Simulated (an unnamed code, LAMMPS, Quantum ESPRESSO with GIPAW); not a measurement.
# Separating shift and quadrupolar coupling in 17O MQMAS of a model silicon aluminium oxynitride glass

The model is a silicon aluminium oxynitride glass of 30 atoms, Si9Al2MgO10N8, relaxed by DFT; shifts by GIPAW (PBE, against liquid water), field gradients by PAW. The triple-quantum MAS spectrum is simulated at 18.8 T (108.6 MHz, spin 5/2), sheared, with both axes in ppm so that δ_F1 = δ_iso − (10/17) δ_QIS and the centre of gravity δ_F2 = δ_iso + δ_QIS.

```csv
ridge,atoms,δ_F1 (ppm),δ_F2 (ppm)
1,1,102.73,71.28
2,1,102.64,91.42
3,1,100.32,61.91
4,1,99.96,73.07
5,1,96.24,56.39
6,1,88.26,74.37
7,1,83.37,46.12
8,1,82.69,64.36
9,1,81.60,58.55
10,1,59.83,39.66
```

Q: What are the isotropic shift and the quadrupolar product behind each ridge?

δ_iso = (17 δ_F1 + 10 δ_F2) / 27 and δ_QIS = (17/27)(δ_F2 − δ_F1) = −6000 (P_Q/ν0)² ppm, with P_Q = |C_Q| (1 + η²/3)^½.

```csv
ridge,δ_iso (ppm),P_Q (MHz),surroundings in the model,mean bond (Å),bridge angle (°)
1,91.1,6.24,bridging Si-O-Si,1.644,136
2,98.5,3.72,bridging Al-O-Si,1.690,132
3,86.1,6.89,bridging Si-O-Si,1.673,153
4,90.0,5.77,bridging Si-O-Si,1.678,131
5,81.5,7.02,bridging Si-O-Si,1.637,155
6,83.1,4.15,non-bridging Si-O,1.591,-
7,69.6,6.79,bridging Si-O-Si,1.654,155
8,75.9,4.76,bridging Al-O-Si,1.753,118
9,73.1,5.34,bridging Al-O-Si,1.662,152
10,52.4,5.00,bridging Al-O-Si,1.662,168
```

The last columns come from the model and can't be read from the spectrum alone. By surroundings the 17O shifts are bridging Si-O-Si: 69.6 to 91.1; non-bridging Si-O: 83.1; bridging Al-O-Si: 52.4 to 98.5 ppm. The shares of structural units belong to this one small cell, cooled at 20 K/ps, and are not those of a real glass. In tests on four oxide crystals this set-up gave field gradients 4 to 9 % above those of a second PAW code at oxygen, and 6 % below at Al in corundum. The k mesh (2×2×2, shifted) is coarse and was not converged for this cell. The reference line of 17O has a scatter of 5.0 ppm.

Wall times in the study that this comes from, which may hold more runs than are used here (PBE, MgAl2Si9N8O10, 30 atoms, k-mesh 2×2×2), on shared hosts:

| program | run | cutoff | hardware | wall time |
| --- | --- | --- | --- | --- |
| unnamed code | SCF and fields at the nuclei | 420 eV | 4 threads of Arm Neoverse V1 | 8.8 s |

Each time is that of one step. Some steps read the files of earlier runs, which need not all be listed here.

[Logs are printed without paths, hosts, clocks, repeated set-up lines and the standing remarks that a program may print on its own settings, such as how far it seeks lower states.]

[Hosts, paths, dates, database ids (printed as entryN), source tags and the programs' standing remarks are cut or masked in the printed files.]

[Where a shifted k mesh is named, it is that of the shielding runs; field gradients and relaxations by the unnamed code can have run on the unshifted mesh.]

[This study's Quantum ESPRESSO runs used a patched development version (8.0dev).]
